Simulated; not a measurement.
# One crystal, many levels of theory: HfS2/HfS2/HfS2 (1T multilayer)

Which level of theory is worth its cost for the gap of HfS2/HfS2/HfS2 (1T multilayer)?

Main program and level: unnamed code; density functionals, hybrids and G0W0, plane waves, PAW.

### Step 1. Set-up

The cell holds 9 atoms: 3 Hf and 6 S. Cell: a = 3.614 Å, b = 3.614 Å, c = 52.100 Å, α = 90.0°, β = 90.0°, γ = 120.0°. Regions: layer 1 (HfS2), 3 atoms (1 Hf and 2 S); layer 2 (HfS2), 3 atoms (1 Hf and 2 S); layer 3 (HfS2), 3 atoms (1 Hf and 2 S). Vacuum lies along c.

The structure was relaxed with PBE-D3(BJ). At the settings of the band run the largest force is still 0.09 eV/Å. The runs that relaxed it are not among those shown. Spin-orbit coupling is left out unless a step names it. The Coulomb interaction is cut off across the vacuum.

### Step 2. PBE on the 6×6×1 mesh

Levels along a band path, at the cheap level, show where the edges lie and whether the meshes to come will hold them.

This step: DFT, PBE, plane waves, PAW; PAW set soft_1.

File input.yaml:

```yaml
crystal:
  lattice:
    - [3.6143115939, 0.0, 0.0]
    - [-1.8071557969, 3.1300856575, 0.0]
    - [0.0, 0.0, 52.1]
  atoms:
    - { symbol: Hf, position: [0.0, 0.0, 0.3890936916] }
    - { symbol: S, position: [0.3333333333, 0.6666666667, 0.4169792864] }
    - { symbol: S, position: [0.6666666667, 0.3333333333, 0.3611506974] }
    - { symbol: Hf, position: [0.0, 0.0, 0.5] }
    - { symbol: S, position: [0.3333333333, 0.6666666667, 0.5278709897] }
    - { symbol: S, position: [0.6666666667, 0.3333333333, 0.4721290103] }
    - { symbol: Hf, position: [0.0, 0.0, 0.6109063084] }
    - { symbol: S, position: [0.3333333333, 0.6666666667, 0.6388493026] }
    - { symbol: S, position: [0.6666666667, 0.3333333333, 0.5830207136] }
  periodic: [true, true, false]
kpoints:
  mp_grid: { grid: [6, 6, 1] }
  band_path:
    path:
      - [0, 0, 0]
      - [0.5, 0, 0]
      - [0.3333333333333, 0.3333333333333, 0]
      - [0, 0, 0]
    npoints: 10
hamiltonian:
  xc: pbe
  pseudopotentials: { kind: paw, paw: { folder: soft_1 } }
scf:
  occupations: { method: fermi_dirac, width: 0.02 }
  n_extra_bands: 7
output:
  eigenvalues: true
  forces: true
  stress: true
  write_density: true
  write_potential: true
  elf: true
  volumetric_format: npy
```

Started as:

```console
> dft run input.yaml --threads 3 --pin off --max-ram 92160MiB --backend cuda --events-out ev --progress --plain --runs-dir out --devices 1 --max-vram 13GiB
```

Numbers of over 12 decimals in the logs are rounded to 6 here.

The program printed:

```text
scf.n_extra_bands = 7 over 57 filled bands (N_el = 114.0): the run solves 64 bands
GPUs: using 1 of 1 available (devices: 1).
Engine: dft, x86_64-unknown-linux-gnu
Pseudopotentials: kind: paw
Pseudopotential: Hf, paw, valence charge 26, recommended cutoff 420 eV (normal), soft_1/Hf.paw
Pseudopotential: S, paw, valence charge 6, recommended cutoff 420 eV (normal), soft_1/S.paw
Functional definition: PBE
  parameter kappa = 0.804
  parameter beta = 0.066725
  exchange = pbe_x(kappa = kappa, mu = beta*pi^2/3)
  correlation = pbe_c(beta = beta)
device memory: the entry about to start is reckoned to put 6.3 GiB on a device that reports 40.6 GiB free (of which the cap on the GPU budget leaves the run 13.0 GiB)
GPU FFT provider: cuFFT
GPU libraries: cuBLAS 13.8.2, cuFFT 12.4.0, cuSOLVER 12.3.4
Crystal: 9 atoms, lattice volume = 589.413 Å³
Basis set: ecut = 420 eV, 11395 PW (Γ), exchange–correlation on 50×50×720 points (8 copies of the dense FFT grid, shifted against one another)
Bands: 64, of which v1, the nominal top of the filled ones, is band 57 counted from 1 (56 counted from 0)
Symmetry: 12 space group operations
Space group: P-3m1 (ITA 164), of the structure as read, at distance tolerance 8.4e-5 Å
k-points: 7 of 36
Non-local potential: Hf, projectors of the file, l = 0: 3, l = 1: 2, l = 2: 2, l = 3: 3
Non-local potential: S, projectors of the file, l = 0: 2, l = 1: 2, l = 2: 1
PAW form: soft (Blöchl's): semilocal exchange-correlation on the pseudo side does not see the compensation charge
PAW one-centre angular grid: Hf, 590 points (default); XC on 64 Gauss nodes
PAW one-centre angular grid: S, 110 points (default); XC on 64 Gauss nodes
Initial density: superposition of atomic densities (neutral atoms: chi_scale 0, normalization atom)
Initial wavefunctions: pseudopotential atomic-orbital guess
GPU buffer pool allocated for 225000 grid points (all kernels)
GPU transforms: local potential and band sums: pruned to the plane-wave sphere, on 25×25×360
Functional: x = pbe(κ = 0.804, μ = 0.219515), c = pbe(β = 0.066725)
SCF iter   1: F=—  HF=-52595.594135 eV  |F-HF|=—  |Δ(HF+E_count)|=         —  Δρ=3.09e-2  dr2=8.92e0  ethr=3.10e-3  ⟨swp⟩=15.6  Hψ=2920  notcnv=0
preconditioner: auto → Resta (q_TF=auto, 2.075 Å⁻¹)  ε∞=2.8  [insulator: Δε(μ)=2.066 eV  Ē_g=10.714 eV  σ=0.020 eV  W_gap=1.00  n_scr=88 (ndim 8)  ℏωp=14.5 eV  f_vac=0.657  D(μ)=0.00/eV (n_scr^D=0)  ε∞_Penn≈2.8  vacuum switching on, ρ_ref=8.3e-3 e/Å³]
SCF iter   2: F=—  HF=-52593.139538 eV  |F-HF|=—  |Δ(HF+E_count)|=    2.45e0  Δρ=1.21e-2  dr2=9.24e-1  ethr=3.10e-3  ⟨swp⟩=4.9  Hψ=1274  notcnv=0  defer=8
SCF iter   3: F=—  HF=-52592.985022 eV  |F-HF|=—  |Δ(HF+E_count)|=   1.55e-1  Δρ=5.91e-3  dr2=1.67e-1  ethr=8.10e-4  ⟨swp⟩=2.7  Hψ=905  notcnv=0  defer=8
SCF iter   4: F=—  HF=-52592.985386 eV  |F-HF|=—  |Δ(HF+E_count)|=   3.64e-4  Δρ=2.54e-3  dr2=2.48e-2  ethr=1.46e-4  ⟨swp⟩=3.9  Hψ=1123  notcnv=0  defer=8
SCF iter   5: F=—  HF=-52592.989242 eV  |F-HF|=—  |Δ(HF+E_count)|=   3.86e-3  Δρ=4.42e-4  dr2=2.38e-3  ethr=2.18e-5  ⟨swp⟩=3.4  Hψ=1151  notcnv=0  defer=8
SCF iter   6: F=—  HF=-52592.988246 eV  |F-HF|=—  |Δ(HF+E_count)|=   9.96e-4  Δρ=2.10e-4  dr2=1.14e-3  ethr=2.09e-6  ⟨swp⟩=3.1  Hψ=980  notcnv=0  defer=8
SCF iter   7: F=—  HF=-52592.988353 eV  |F-HF|=—  |Δ(HF+E_count)|=   1.07e-4  Δρ=1.07e-4  dr2=1.00e-4  ethr=9.97e-7  ⟨swp⟩=2.9  Hψ=795  notcnv=0  defer=8
SCF iter   8: F=—  HF=-52592.988204 eV  |F-HF|=—  |Δ(HF+E_count)|=   1.49e-4  Δρ=4.02e-5  dr2=1.20e-5  ethr=8.81e-8  ⟨swp⟩=3.3  Hψ=1000  notcnv=0  defer=8
SCF iter   9: F=—  HF=-52592.988992 eV  |F-HF|=—  |Δ(HF+E_count)|=   7.88e-4  Δρ=1.38e-5  dr2=9.71e-7  ethr=1.05e-8  ⟨swp⟩=2.9  Hψ=954  notcnv=0  defer=8
SCF iter  10: F=-52592.988992 eV  HF=-52592.988992 eV  |F-HF|=2.94e-8  |Δ(HF+E_count)|=   3.30e-8  Δρ=3.20e-6  dr2=8.12e-8  ethr=8.77e-11  ⟨swp⟩=29.4  Hψ=6626  notcnv=0
SCF 1 converged in 10 iterations: F = -52592.988992 eV  dr2 = 8.12e-8
[...]
device memory: the entry about to start is reckoned to put 4.6 GiB on a device that reports 40.6 GiB free (of which the cap on the GPU budget leaves the run 13.0 GiB)
NSCF: frozen V_eff on 31 k-points
WARN: The output density's exchange-correlation potential varies sharply where the density is thin. Do not read a vacuum level from v_tot or v_xc, or from such a field of the output density. On a cell that repeats whose density bears no net charge and no dipole along the vacuum's axis use v_es (v_loc + v_h of the components); under efield.dipole_correction with no amplitude use v_es + v_field, which holds any externa [...]
SCF converged after 10 iterations
Free energy (F): -52592.988992 eV
Harris-Foulkes:  -52592.988992 eV  (|F-HF|=2.94e-8)
Internal energy: -52592.988992 eV  (E = F + TS)
E sigma→0 (E₀):  -52592.988992 eV
Fermi energy:    -5.764852 eV
--- Per-component energies (eV) ---
  E_band       = -2371.308142
  E_kinetic    = 1849.938630
  E_local      = -804723.148208  (includes V_loc(G=0)·N_el)
  E_nonlocal   = 390.286014
  E_hartree    = 400803.986103
  E_xc         = -1332.278386
  E_vxc        = -1259.464664  (∫ρ·V_xc dr)
  E_paw        = -26744.594202  (= ΣΔE_a)
  E_vpaw       = -236.810625  (= ΣTr[D̂ρ^β])
  E_aug_tail   = 0.000246  (compensation charges beyond the density's cutoff)
  E_ewald      = 377162.820811
  E_smearing   = -0.000000  (= −TS)
  E_closure    = -0.000000  (closes the sum)
  Σ components = -52592.988992   (vs F -52592.988992, Δ=0.00e0)
--- Forces (eV/Å), atoms counted from 1 ---
  atom   1  Hf     0.00000000    -0.00000000    -0.07739255
  atom   2  S      0.00000000    -0.00000000    -0.02732632
  atom   3  S     -0.00000000     0.00000000    -0.08928786
  atom   4  Hf     0.00000000     0.00000000     0.00000000
  atom   5  S      0.00000000    -0.00000000    -0.01108816
  atom   6  S     -0.00000000     0.00000000     0.01108816
  atom   7  Hf    -0.00000000     0.00000000     0.07739255
  atom   8  S      0.00000000    -0.00000000     0.08928786
  atom   9  S      0.00000000     0.00000000     0.02732632
  max |Σ_I F_I| component: 9.25e-18 eV/Å
--- 2D stress c σ (N/m, compression-positive) ---
        4.122741       0.000000       0.000000
        0.000000       4.122741       0.000000
        0.000000       0.000000       0.000000
  P = ½ c Tr σ = 4.1227 N/m
--- Band table (eV; the first three rows and the last of 7) ---
  k-point 0: bands = [... 53 lower, -6.3597, -6.3597, -6.3129, -6.3129, -4.3225, -4.3225, -4.2941, -4.2941, ... 3 higher]
  k-point 1: bands = [... 53 lower, -6.9480, -6.8798, -6.8018, -6.4322, -4.4610, -4.4348, -4.4251, -3.5345, ... 3 higher]
  k-point 2: bands = [... 53 lower, -7.4012, -7.3190, -7.2812, -6.9541, -5.0075, -4.9533, -4.9113, -2.6381, ... 3 higher]
  k-point 6: bands = [... 53 lower, -8.1806, -8.1199, -8.1199, -7.9681, -3.6189, -3.5289, -3.4633, -2.8993, ... 3 higher]
```

It took 7.7 s on 1 × NVIDIA H100 80GB HBM3 (shared by 6 runs) with 3 threads of AMD EPYC 7R13 (Zen 3), shared host; peak memory 1.2 GiB; 9 s of CPU time.

The column dr2 measures how far the density is from self-consistency, as an energy; F and HF (Harris–Foulkes) agree once it is small.

Numbers from this step:

* filled bands: 57
* gap: 1.103 eV
* valence top at: Γ
* conduction bottom at: M
* least direct gap: 1.915 eV
* cell height: 52.10 Å
* thickness between outer atoms: 14.47 Å
* ionisation potential (top face): 6.313 eV
* electron affinity (top face): 5.210 eV

The gap is indirect, with the least direct gap 0.81 eV higher.

### Step 3. PBE+SOC on the 6×6×1 mesh

Spin-orbit coupling can split or shift the edges; a non-collinear run measures by how much.

This step: DFT, PBE with spin-orbit coupling, plane waves, PAW; PAW set soft_1.

input.yaml: that of step 2 with these lines changed.

```diff
@@ -20,13 +20,16 @@
     path:
-      - [0, 0, 0]
-      - [0.5, 0, 0]
-      - [0.3333333333333, 0.3333333333333, 0]
-      - [0, 0, 0]
-    npoints: 10
+      - [0.0, 0.0, 0.0]
+      - [0.5, 0.0, 0.0]
+      - [0.3333333333, 0.3333333333, 0.0]
+      - [0.25, 0.0, 0.0]
+    npoints: 1
 hamiltonian:
   xc: pbe
-  pseudopotentials: { kind: paw, paw: { folder: soft_1 } }
+  pseudopotentials: { kind: paw_fr, paw: { folder: soft_1 } }
 scf:
   occupations: { method: fermi_dirac, width: 0.02 }
-  n_extra_bands: 7
+  n_extra_bands: 14
+magnetization:
+  noncollinear: true
+  spin_orbit: true
 output:
@@ -35,5 +38 @@
   stress: true
-  write_density: true
-  write_potential: true
-  elf: true
-  volumetric_format: npy
```

The program printed:

```text
[...]
GPUs: using 1 of 1 available (devices: 1).
[...]
non-collinear run that drives no moment, with spin-orbit: no starting moment large enough to seed its density (crystal.atoms[].spin), no starting occupations that ask for one, no magnetisation constraint and no magnetic field, so the semilocal B_xc is pinned to zero
[...]
GPU FFT provider: cuFFT
GPU libraries: cuBLAS 13.8.2, cuFFT 12.4.0, cuSOLVER 12.3.4
Crystal: 9 atoms, lattice volume = 589.413 Å³
Basis set: ecut = 420 eV, 11395 PW (Γ), exchange–correlation on 50×50×720 points (8 copies of the dense FFT grid, shifted against one another)
Bands: 128, of which v1, the nominal top of the filled ones, is band 114 counted from 1 (113 counted from 0)
Symmetry: 12 space group operations + 12 with time reversal
[...]
k-points: 7 of 36
[...]
atom   5  S      0.00000000    -0.00000000    -0.02377631
  atom   6  S     -0.00000000     0.00000000     0.02377631
  atom   7  Hf    -0.00000000     0.00000000     0.07721188
  atom   8  S      0.00000000    -0.00000000     0.07663730
  atom   9  S     -0.00000000     0.00000000     0.03984711
  max |Σ_I F_I| component: 1.39e-17 eV/Å
--- 2D stress c σ (N/m, compression-positive) ---
        3.835830       0.000000       0.000000
        0.000000       3.835830       0.000000
        0.000000       0.000000       0.000000
  P = ½ c Tr σ = 3.8358 N/m
--- Band table (eV; the first three rows and the last of 7) ---
  k-point 0: bands = [... 110 lower, -6.2921, -6.2921, -6.2437, -6.2437, -4.3341, -4.3341, -4.3128, -4.3128, ... 10 higher]
  k-point 1: bands = [... 110 lower, -6.7737, -6.7737, -6.4247, -6.4247, -4.4574, -4.4574, -4.4324, -4.4324, ... 10 higher]
  k-point 2: bands = [... 110 lower, -7.2378, -7.2378, -6.9348, -6.9348, -5.0008, -5.0008, -4.9467, -4.9467, ... 10 higher]
  k-point 6: bands = [... 110 lower, -8.1110, -8.1110, -7.9489, -7.9489, -3.6206, -3.6206, -3.5337, -3.5337, ... 10 higher]
[key lines of the parts left out:]
SCF converged after 11 iterations
Magnetization: |M| = 0.0000 μB,  M = (+0.0000, +0.0000, +0.0000) μB
Free energy (F): -52648.953912 eV
Fermi energy:    -5.734191 eV
```

The job ended after 9.5 s (1 × NVIDIA H100 80GB HBM3 (shared by 6 runs) with 3 threads; peak memory 1.3 GiB).

Numbers from this step:

| Property | Result |
| --- | --- |
| gap | 1.040 eV |
| valence top at | Γ |
| conduction bottom at | M |
| least direct gap | 1.910 eV |
| cell height | 52.10 Å |
| thickness between outer atoms | 14.47 Å |
| ionisation potential (top face) | 6.244 eV |
| electron affinity (top face) | 5.204 eV |

The gap stands −0.06 eV against PBE.

### Step 4. HSE06 on the 6×6×1 mesh

The screened hybrid is the usual rung above semilocal functionals: a quarter of exact exchange, cut off beyond a few ångström.

This step: DFT, HSE06, plane waves, PAW; PAW set soft_1.

input.yaml: that of step 3 with these lines changed.

```diff
@@ -26,13 +26,8 @@
 hamiltonian:
-  xc: pbe
-  pseudopotentials: { kind: paw_fr, paw: { folder: soft_1 } }
+  xc: hse06
+  pseudopotentials: { kind: paw, paw: { folder: soft_1 } }
 scf:
-  occupations: { method: fermi_dirac, width: 0.02 }
-  n_extra_bands: 14
-magnetization:
-  noncollinear: true
-  spin_orbit: true
+  occupations: { method: fixed }
+  n_extra_bands: 7
 output:
   eigenvalues: true
-  forces: true
-  stress: true
```

The program printed:

```text
[...]
GPUs: using 1 of 1 available (devices: 1).
[...]
davidson cushion auto → on  (no smearing: the cushion is to keep the highest requested band from converging to the state above it; pin scf.eigensolver.cushion to override)
[...]
GPU FFT provider: cuFFT
GPU libraries: cuBLAS 13.8.2, cuFFT 12.4.0, cuSOLVER 12.3.4
Crystal: 9 atoms, lattice volume = 589.413 Å³
Basis set: ecut = 420 eV, 11395 PW (Γ)
[...]
k-point 0: bands = [... 53 lower, -7.0073, -7.0073, -6.9564, -6.9564, -4.0131, -4.0131, -3.9818, -3.9818, ... 3 higher]
  k-point 1: bands = [... 53 lower, -7.6185, -7.5428, -7.4821, -7.0774, -4.1929, -4.1589, -4.1450, -3.1726, ... 3 higher]
  k-point 2: bands = [... 53 lower, -8.1628, -8.0718, -8.0167, -7.6632, -4.7899, -4.7403, -4.7028, -2.1616, ... 3 higher]
  k-point 6: bands = [... 53 lower, -9.0659, -8.9494, -8.9494, -8.8411, -3.2564, -3.1445, -3.0611, -2.4709, ... 3 higher]
  the weakly bound empty levels are not read free of the cell's end (exact_exchange)
[key lines of the parts left out:]
Free energy (F): -52597.935911 eV
Fermi energy:    -6.956404 eV
```

Run time: 53 s. Hardware: 1 × NVIDIA H100 80GB HBM3 (shared by 6 runs) with 3 threads; peak memory 1.9 GiB.

This step gave:

```yaml
gap: 1.933 eV
valence_top_at: Γ
conduction_bottom_at: M
least_direct_gap: 2.833 eV
ionisation_potential_top_face: 6.956 eV
electron_affinity_top_face: 5.023 eV
```

The gap stands +0.83 eV against PBE.

### Step 5. G0W0@PBE, 6×6×1 mesh, 783 empty bands, screening to 70 eV, PAW set soft_1 files

Now the one-shot GW correction: screening in the RPA, then the self-energy of the levels asked for. This step takes PAW set soft_1 files.

This step: G0W0 on PBE, plane waves, PAW; PAW set soft_1.

input.yaml: that of step 4 with these lines changed.

```diff
@@ -18,11 +18,4 @@
   mp_grid: { grid: [6, 6, 1] }
-  band_path:
-    path:
-      - [0.0, 0.0, 0.0]
-      - [0.5, 0.0, 0.0]
-      - [0.3333333333, 0.3333333333, 0.0]
-      - [0.25, 0.0, 0.0]
-    npoints: 1
 hamiltonian:
-  xc: hse06
+  xc: pbe
   pseudopotentials: { kind: paw, paw: { folder: soft_1 } }
@@ -30,4 +23,8 @@
   occupations: { method: fixed }
-  n_extra_bands: 7
-output:
-  eigenvalues: true
+  convergence: { dr2_threshold: 1.0e-10 }
+gw:
+  n_empty_bands: 783
+  ecut_chi: 70.0
+  qp_bands: [v3, c3]
+  qp_kpoints: band_edges
+  screening: { model: contour_deformation }
```

The program printed:

```text
GPUs: using 1 of 1 available (devices: 1).
[...]
GPU FFT provider: cuFFT
GPU libraries: cuBLAS 13.8.2, cuFFT 12.4.0, cuSOLVER 12.3.4
Crystal: 9 atoms, lattice volume = 589.413 Å³
Basis set: ecut = 420 eV, 11395 PW (Γ)
Bands: 69, of which v1, the nominal top of the filled ones, is band 57 counted from 1 (56 counted from 0)
[... 1 set-up line as in the run before ...]
[...]
k-points: 7 of 36
[...]
3    56     -7.3136   -18.6910     2.3608   -15.8617  0.7310    -7.7886    -7.7820  root *
     3    57     -7.2504   -18.2273     2.3192   -15.4758  0.7245    -7.6887    -7.6827  root *
     3    58     -5.2097   -10.2123    -3.7789   -14.4893  0.7512    -4.7057    -4.7117  root *
     3    59     -5.1391   -10.3423    -3.7305   -14.6018  0.7472    -4.6028    -4.6100  root *
     3    60     -5.1064   -10.3972    -3.7355   -14.6491  0.7490    -4.5834    -4.5900  root *
[key lines of the parts left out:]
SCF converged after 15 iterations
Free energy (F): -52592.989100 eV
Fermi energy:    -6.312496 eV
```

Elapsed: 42 s, on 1 × NVIDIA H100 80GB HBM3 (shared by 6 runs) with 3 threads; peak memory 3.1 GiB; 67 s of CPU time.

Numbers from this step:

```yaml
bands_summed: 840
plane_waves_in_the_screening_matrix: 845
g0w0_gap_on_the_mesh: 1.969 eV
k_of_the_valence_top: 0, 0, 0
k_of_the_conduction_bottom: 0, -0.5, 0
starting_gap_on_the_mesh: 1.103 eV
least_direct_g0w0_gap_on_the_computed_points: 2.867 eV
```

The gap on the mesh goes from 1.10 eV to 1.97 eV, a correction of +0.87 eV. Between the two edge states, bare exchange in place of the xc potential would open the gap by 6.54 eV, and correlation takes back 5.67 eV.

### Step 6. Gap and cost by level

Times are wall times on 1 × NVIDIA H100 80GB HBM3 (shared by 6 runs) with 3 threads of AMD EPYC 7R13 (Zen 3), shared host, good to a factor of about two. G0W0 rows are gaps on the mesh, lowered by the amount that the mesh misses the start's edges, a rough step that assumes the same correction there, and left as they are where G0W0 moved an edge. Each GW time includes its own self-consistent start, and the row with a band path holds that path's cost.

```
   level   mesh  empty bands, cutoff  gap (eV)  least direct gap (eV)   time
     PBE  6×6×1                    -      1.10                   1.91  7.7 s
 PBE+SOC  6×6×1                    -      1.04                   1.91  9.5 s
   HSE06  6×6×1                    -      1.93                   2.83   53 s
G0W0@PBE  6×6×1           783, 70 eV      1.97                      -   42 s
```

### Step 7. What came out

```
PBE              : 1.10 eV
PBE+SOC          : 1.04 eV
HSE06            : 1.93 eV
G0W0@PBE         : 1.97 eV (840 bands)
how G0W0 is read : gap on the mesh, lowered by the amount that the mesh misses the start's edges, a rough step that assumes the same correction there
known limits     : not at the basis limit; coarse mesh for a sheet; no spin-orbit coupling
```

What this shows: The lowest rung within 0.25 eV of G0W0@PBE is HSE06 (1.93 eV). Of the functionals, HSE06 lies nearest G0W0@PBE (−0.04 eV). Spin-orbit coupling changes the PBE gap by −0.06 eV; only rows marked SOC hold it. Bands and cutoff are finite, so the gap is not at the basis limit. The miss can reach some tenths of an eV and take either sign; the mesh is an error of its own. The mesh in the plane is coarse for a sheet; gap and any exciton binding can still move on denser ones.

[Paths, hosts, dates, memory and timing lines, banners, echoed tables and standing remarks are left out of the program output.]

[Logs are printed without paths, hosts, clocks, repeated set-up lines and the standing remarks that a program may print on its own settings, such as how far it seeks lower states.]

[Runs of the session that timed out or met a known fault of the program may be left out.]

[Cells called generated may have been cut or substituted from an entry of the Crystallography Open Database or the Materials Project.]

[Hosts, paths, dates, database ids (printed as entryN), source tags and the programs' standing remarks are cut or masked in the printed files.]
